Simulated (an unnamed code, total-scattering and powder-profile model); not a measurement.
## BaTi₃Ni: G(r) from the structure

Space group I-4m2 (no. 119), a = 4.4693 Å, c = 11.5621 Å.

| site | atom | x | y | z |
| --- | --- | --- | --- | --- |
| 2a | Ba | 0 | 0 | 0 |
| 2d | Ni | 1/2 | 0 | 1/4 |
| 2c | Ti | 0 | 1/2 | 1/4 |
| 4e | Ti | 0 | 0 | 0.3456 |

A made-up structure: cell and coordinates come from a PBE relaxation of a made-up starting structure.

G(r) = 4πr[ρ(r) − ρ₀] is calculated in real space: each pair gives a Gaussian of variance (Ui + Uj)(1 − δ₂/r² + Qbroad²r²) and weight bi bj/⟨b⟩², damped by exp(−(Qdamp r)²/2) and cut at Qmax. Settings: X-ray weights (bi = Z), Uiso Ba 0.0034, Ni 0.0037, Ti 0.004 Å², Qmax 27 Å⁻¹, Qdamp 0.04 Å⁻¹, Qbroad 0.01 Å⁻¹, δ₂ 2 Å², r up to 8.0 Å.

Q: Where are the maxima of G(r), and which pairs make the first ones?

| maximum (Å) | G (Å⁻²) | heaviest pairs near it |
| --- | --- | --- |
| 2.49 | 2.7 | Ni–Ti 2.493 Å, 4 per Ni on average; Ti–Ti 2.493 Å, 2.7 per Ti on average |
| 3.15 | -0.1 | Ni–Ti 3.160 Å, 4 per Ni on average |
| 3.64 | 10.6 | Ba–Ti 3.630 to 3.654 Å, 12 per Ba on average; Ba–Ni 3.654 Å, 4 per Ba on average |
| 3.94 | -0.1 | Ba–Ti 3.996 Å, 2 per Ba on average; Ti–Ti 3.856 Å, 2.7 per Ti on average |

Weights bi bj/⟨b⟩² an atom pair: Ba–Ba 3.48, Ba–Ni 1.74, Ba–Ti 1.37, Ni–Ni 0.87, Ni–Ti 0.68, Ti–Ti 0.54.

Maxima of clear prominence from the shortest distance on, r in Å (G in Å⁻²): 2.49 (2.7), 3.15 (-0.1), 3.64 (10.6), 3.94 (-0.1), 4.46 (2.6), 5.14 (2.1), 5.77 (5.9), 6.31 (0.4), 6.59 (3.2), 7.30 (8.0).

```json
{"r (Å)": "0.90", "G (Å⁻²)": "-0.53"}
{"r (Å)": "1.00", "G (Å⁻²)": "-0.49"}
{"r (Å)": "1.10", "G (Å⁻²)": "-0.64"}
{"r (Å)": "1.20", "G (Å⁻²)": "-0.62"}
{"r (Å)": "1.30", "G (Å⁻²)": "-0.71"}
{"r (Å)": "1.40", "G (Å⁻²)": "-0.79"}
{"r (Å)": "1.50", "G (Å⁻²)": "-0.76"}
{"r (Å)": "1.60", "G (Å⁻²)": "-0.94"}
{"r (Å)": "1.70", "G (Å⁻²)": "-0.85"}
{"r (Å)": "1.80", "G (Å⁻²)": "-1.04"}
{"r (Å)": "1.90", "G (Å⁻²)": "-1.00"}
{"r (Å)": "2.00", "G (Å⁻²)": "-1.07"}
{"r (Å)": "2.10", "G (Å⁻²)": "-1.20"}
{"r (Å)": "2.20", "G (Å⁻²)": "-1.06"}
{"r (Å)": "2.30", "G (Å⁻²)": "-1.31"}
{"r (Å)": "2.40", "G (Å⁻²)": "0.85"}
{"r (Å)": "2.50", "G (Å⁻²)": "2.62"}
{"r (Å)": "2.60", "G (Å⁻²)": "0.28"}
{"r (Å)": "2.80", "G (Å⁻²)": "-1.41"}
{"r (Å)": "2.90", "G (Å⁻²)": "-1.59"}
{"r (Å)": "3.00", "G (Å⁻²)": "-1.45"}
{"r (Å)": "3.10", "G (Å⁻²)": "-0.26"}
{"r (Å)": "3.20", "G (Å⁻²)": "-0.35"}
{"r (Å)": "3.30", "G (Å⁻²)": "-1.23"}
{"r (Å)": "3.40", "G (Å⁻²)": "-1.85"}
{"r (Å)": "3.50", "G (Å⁻²)": "1.10"}
{"r (Å)": "3.60", "G (Å⁻²)": "9.16"}
{"r (Å)": "3.70", "G (Å⁻²)": "8.29"}
{"r (Å)": "3.80", "G (Å⁻²)": "0.51"}
{"r (Å)": "3.90", "G (Å⁻²)": "-0.36"}
{"r (Å)": "4.00", "G (Å⁻²)": "-0.57"}
{"r (Å)": "4.10", "G (Å⁻²)": "-1.70"}
{"r (Å)": "4.20", "G (Å⁻²)": "-2.02"}
{"r (Å)": "4.30", "G (Å⁻²)": "-1.94"}
{"r (Å)": "4.40", "G (Å⁻²)": "1.46"}
{"r (Å)": "4.50", "G (Å⁻²)": "2.24"}
{"r (Å)": "4.60", "G (Å⁻²)": "-0.91"}
{"r (Å)": "4.70", "G (Å⁻²)": "-2.54"}
{"r (Å)": "4.80", "G (Å⁻²)": "-2.48"}
{"r (Å)": "4.90", "G (Å⁻²)": "-2.53"}
{"r (Å)": "5.00", "G (Å⁻²)": "-1.09"}
{"r (Å)": "5.10", "G (Å⁻²)": "1.76"}
{"r (Å)": "5.20", "G (Å⁻²)": "1.15"}
{"r (Å)": "5.30", "G (Å⁻²)": "-1.82"}
{"r (Å)": "5.40", "G (Å⁻²)": "-2.78"}
{"r (Å)": "5.50", "G (Å⁻²)": "-2.85"}
{"r (Å)": "5.60", "G (Å⁻²)": "-1.79"}
{"r (Å)": "5.70", "G (Å⁻²)": "3.50"}
{"r (Å)": "5.80", "G (Å⁻²)": "5.60"}
{"r (Å)": "5.90", "G (Å⁻²)": "1.48"}
{"r (Å)": "6.00", "G (Å⁻²)": "0.26"}
{"r (Å)": "6.10", "G (Å⁻²)": "-1.40"}
{"r (Å)": "6.30", "G (Å⁻²)": "0.35"}
{"r (Å)": "6.40", "G (Å⁻²)": "-0.88"}
{"r (Å)": "6.50", "G (Å⁻²)": "0.99"}
{"r (Å)": "6.60", "G (Å⁻²)": "3.13"}
{"r (Å)": "6.70", "G (Å⁻²)": "0.73"}
{"r (Å)": "6.80", "G (Å⁻²)": "0.11"}
{"r (Å)": "6.90", "G (Å⁻²)": "-0.72"}
{"r (Å)": "7.00", "G (Å⁻²)": "-1.95"}
{"r (Å)": "7.10", "G (Å⁻²)": "-1.40"}
{"r (Å)": "7.20", "G (Å⁻²)": "3.69"}
{"r (Å)": "7.30", "G (Å⁻²)": "8.01"}
{"r (Å)": "7.40", "G (Å⁻²)": "4.15"}
{"r (Å)": "7.50", "G (Å⁻²)": "0.01"}
{"r (Å)": "7.60", "G (Å⁻²)": "-2.12"}
{"r (Å)": "7.70", "G (Å⁻²)": "-3.88"}
{"r (Å)": "7.80", "G (Å⁻²)": "-3.88"}
{"r (Å)": "7.90", "G (Å⁻²)": "-4.05"}
{"r (Å)": "8.00", "G (Å⁻²)": "-3.15"}
```

Measured cost: 2.9 min on 4 threads of Arm Neoverse V2, shared host (unnamed code, cell relaxation, PBE, spin-polarised, BaTi3Ni, 5 atoms, k-mesh 8×8×8, cutoff 420 eV).

[Logs are printed without paths, hosts, clocks, repeated set-up lines and the standing remarks that a program may print on its own settings, such as how far it seeks lower states.]

[A formula made up here can match a known compound.]
